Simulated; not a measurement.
# Scatterers in a linear Mg chain, part 2 of 2

Wanted: T(E), conductance and thermopower of the chain with each of a few defects.

DFT RPBE, plane waves, PAW; relaxation of a chain's period (the session's first sound run).

So far, conductance of the junction (G₀): step 5 (the open system, defect H placed at the side, bridge site) 1.3e-5. Also conductance of the lead as this run defines it (G₀): step 3 (the wire at its relaxed period) 1.3e-4.

### Step 7. The open system, defect Cl placed at the side, bridge site

This step: DFT RPBE, plane waves, PAW; transmission of a junction in a chain.

The transmission is computed for this geometry in the same way.

File input.yaml:

```yaml
crystal:
  lattice:
    - [7.5, 0.0, 0.0]
    - [0.0, 7.5, 0.0]
    - [0.0, 0.0, 37.4843725519]
  atoms:
    - { symbol: Mg, position: [0.5, 0.5, 0.0] }
    - { symbol: Mg, position: [0.5, 0.5, 0.083333333] }
    - { symbol: Mg, position: [0.5, 0.5, 0.166666667] }
    - { symbol: Mg, position: [0.5, 0.5, 0.25] }
    - { symbol: Mg, position: [0.5, 0.4986199405, 0.3357372528] }
    - { symbol: Mg, position: [0.5, 0.5069978805, 0.4209845277] }
    - { symbol: Mg, position: [0.5, 0.5195702549, 0.5035030258] }
    - { symbol: Mg, position: [0.5, 0.5226047906, 0.582684401] }
    - { symbol: Mg, position: [0.5, 0.5100678087, 0.6650361149] }
    - { symbol: Mg, position: [0.5, 0.5, 0.75] }
    - { symbol: Mg, position: [0.5, 0.5, 0.833333333] }
    - { symbol: Mg, position: [0.5, 0.5, 0.916666667] }
    - { symbol: Cl, position: [0.5, 0.7926620635, 0.5428700576] }
kpoints:
  mp_grid: { grid: [1, 1, 4] }
scf:
  occupations: { method: fermi_dirac, width: 0.05 }
hamiltonian:
  xc: rpbe
output:
  transmission:
    e_range: [-2, 2]
    de: 0.035
    kmesh: [1, 1]
    reduced_basis: true
    leads: [[11, 0]]
  dos: { projected: true, e_range: [-4, 3] }
  write_potential: true
  write_density: true
  volumetric_format: npy
```

Command:

```
> dft run input.yaml --threads 4 --pin off --max-ram 8192MiB --backend cpu --events-out ev --progress --plain --runs-dir out
```

Run time: 79 s. Hardware: 4 threads of Arm Neoverse V2, shared host; peak memory 3.3 GiB; 4.9 min of CPU time.

Numbers from this step:

```yaml
energy_at_zero_smearing: -24192.8718 eV
step_of_the_lead_s_hamiltonian: 9.5 meV
slowest_decay_in_the_lead_at_the_energy_nearest_the_fermi_level: 0.0364 Å⁻¹
conductance_of_the_junction: 3.72e-5 G₀
```

The transmission, one spin by energy, zero at the Fermi level:

energy (eV), transmission, one spin and a bar:
```
   -2.000       0.22 ####
   -1.790       0.28 #####
   -1.615       0.35 #######
   -1.405       0.46 #########
   -1.195       0.61 ############
   -0.985       0.77 ###############
   -0.810       0.87 #################
   -0.600       0.91 ##################
   -0.390       0.82 ################
   -0.215       0.00 
   -0.005       0.00 
    0.205       0.00 
    0.415       0.31 ######
    0.590       0.56 ###########
    0.800       0.72 ##############
    1.010       0.84 ################
    1.185       0.95 ##################
    1.395       1.12 ######################
    1.605       1.34 ##########################
    1.815       1.54 ##############################
```

The open channels of the lead, one spin by energy, zero at the Fermi level:

energy (eV), open channels of the lead, one spin and a bar:
```
   -2.000       1.00 ########
   -1.790       1.00 ########
   -1.615       1.00 ########
   -1.405       1.00 ########
   -1.195       1.00 ########
   -0.985       1.00 ########
   -0.810       1.00 ########
   -0.600       1.00 ########
   -0.390       1.00 ########
   -0.215       0.00 
   -0.005       0.00 
    0.205       0.00 
    0.415       3.00 ######################
    0.590       3.00 ######################
    0.800       3.00 ######################
    1.010       3.00 ######################
    1.185       3.00 ######################
    1.395       3.00 ######################
    1.605       4.00 ##############################
    1.815       4.00 ##############################
```

Projected DOS an atom over height of the atomic layer and energy from the Fermi level. Layers: Mg Mg Mg Mg Mg Mg Mg Cl Mg Mg Mg Mg Mg (hydrogen named only where alone); broadened by a Gaussian of 0.15 eV, since few k-points sample the long cell.

Ten even steps from '0' (0.00 states/eV) to '9' (6.25 states/eV), each cell a mean:
```
0000000000000
0000000000000
0000000000000
0000000000000
0000000000000
0000000000000
0000000000000
0000000000000
0000000000000
0000000000000
0000000000000
0000000000000
0000000000000
0000100000100
0000000000000
0000010001000
0001010001010
0000010001000
1110210001101
1112210001211
2221000200122
1100000900000
```
Columns: height of the atomic layer (Å) from 0 to 34.4 (not evenly spaced); rows upwards: energy from the Fermi level (eV) from -3.98 to 1.47.

The conductance is 3.7e-5 G₀, with 0 channels a spin open in the lead. The lead's Hamiltonian steps by 9.5 meV, which the program lets pass, though it counts in the error estimate. The largest term of the program's error estimate is 83 %.

### Step 8. A varied input

This step: DFT RPBE, plane waves, PAW; transmission of a junction in a chain; changed: output.transmission.de = 0.2, output.transmission.e_range = [-2, 2], scf.max_iter = 75.

System of this step: linear Mg chain, H placed at the side, bridge site. The cell holds 13 atoms: 12 Mg and 1 H. Cell: a = 7.500 Å, b = 7.500 Å, c = 37.484 Å, α = 90.0°, β = 90.0°, γ = 90.0°. Regions: held atoms, 7 atoms (7 Mg); free atoms, 6 atoms (5 Mg and 1 H). Vacuum lies along a and b. The structure's axis is c.

The input of the transmission run (H placed at the side, bridge site) is made doubtful on purpose.

File input.yaml:

```yaml
crystal:
  lattice:
    - [7.5, 0.0, 0.0]
    - [0.0, 7.5, 0.0]
    - [0.0, 0.0, 37.4843725519]
  atoms:
    - { symbol: Mg, position: [0.5, 0.5, 0.0] }
    - { symbol: Mg, position: [0.5, 0.5, 0.083333333] }
    - { symbol: Mg, position: [0.5, 0.5, 0.166666667] }
    - { symbol: Mg, position: [0.5, 0.5, 0.25] }
    - { symbol: Mg, position: [0.5, 0.4983739505, 0.3358234171] }
    - { symbol: Mg, position: [0.5, 0.5102677405, 0.4210139082] }
    - { symbol: Mg, position: [0.5, 0.4904213403, 0.5032512635] }
    - { symbol: Mg, position: [0.5, 0.488683125, 0.5828983983] }
    - { symbol: Mg, position: [0.5, 0.5105005253, 0.6650420246] }
    - { symbol: Mg, position: [0.5, 0.5, 0.75] }
    - { symbol: Mg, position: [0.5, 0.5, 0.833333333] }
    - { symbol: Mg, position: [0.5, 0.5, 0.916666667] }
    - { symbol: H, position: [0.5, 0.6579980778, 0.5432443817] }
kpoints:
  mp_grid: { grid: [1, 1, 4] }
scf:
  occupations: { method: fermi_dirac, width: 0.05 }
  max_iter: 75
hamiltonian:
  xc: rpbe
output:
  transmission:
    e_range: [-2, 2]
    de: 0.2
    kmesh: [1, 1]
    reduced_basis: true
    leads: [[11, 0]]
  dos: { projected: true, e_range: [-4, 3] }
  write_potential: true
  write_density: true
  volumetric_format: npy
```

The job ended after 22 s (4 threads; peak memory 2 GiB; 82 s of CPU time).

Residual by cycle:

cycle, log10 residual and a bar from the least value:
```
        1        0.0 ##############################
        2       -0.7 ###########################
        3       -1.6 #######################
        4       -2.6 ###################
        5       -3.4 ################
        6       -4.1 #############
        7       -5.0 #########
        8       -6.3 ####
        9       -7.3
```

The run finished. A setting was moved off its sound value on purpose, so it serves as a test and not as the result.

The fault put into the input: an energy step too wide for a conductance (output.transmission.de = 0.2 and output.transmission.e_range = [-2, 2]).

### Step 9. Outcome

```json
{
  "conductance of the perfect wire": "1.3e-4 G₀",
  "conductance, H placed at the side, bridge site": "1.3e-5 G₀ (one error term of 59 %, so a rough value at best)",
  "conductance, Cl placed at the side, bridge site": "3.7e-5 G₀ (one error term of 83 %, so a rough value at best)"
}
```

In words: The lowest conductance comes with H placed at the side, bridge site (1.3e-5 G₀) and the highest with Cl placed at the side, bridge site (3.7e-5 G₀); the error terms are large enough to blur that order. The undoped leads have a gap, so the conductance at their level is exponentially small; the transmission in the bands is what a gate or doping would reach. Transport is coherent and elastic here: the atoms are frozen, so scattering by vibrations plays no part. In 2 junction runs the lead taken from the cell conducts 1.5e-4 G₀ to 1.6e-4 G₀ against 1.3e-4 G₀ for the perfect chain's own run, a sign of another magnetic state or a shifted level there. Adsorbates are named by the site where they were placed; the distances after each relaxation show where they ended. One term of the program's error estimate for a conductance, of a junction or of the perfect wire, reaches 83 % in this session. A cell with an odd number of electrons ran without spin; a level of the scatterer near the Fermi level could split if spin were allowed. The lead's cell of one atom keeps the chain straight and evenly spaced; a zigzag or dimerised form may lie lower. The second SCF at the leads' temperature was given up in a run, so its level rests on the typed smearing.

[Logs are printed without paths, hosts, clocks, repeated set-up lines and the standing remarks that a program may print on its own settings, such as how far it seeks lower states.]

[Hosts, paths, dates, database ids (printed as entryN), source tags and the programs' standing remarks are cut or masked in the printed files.]
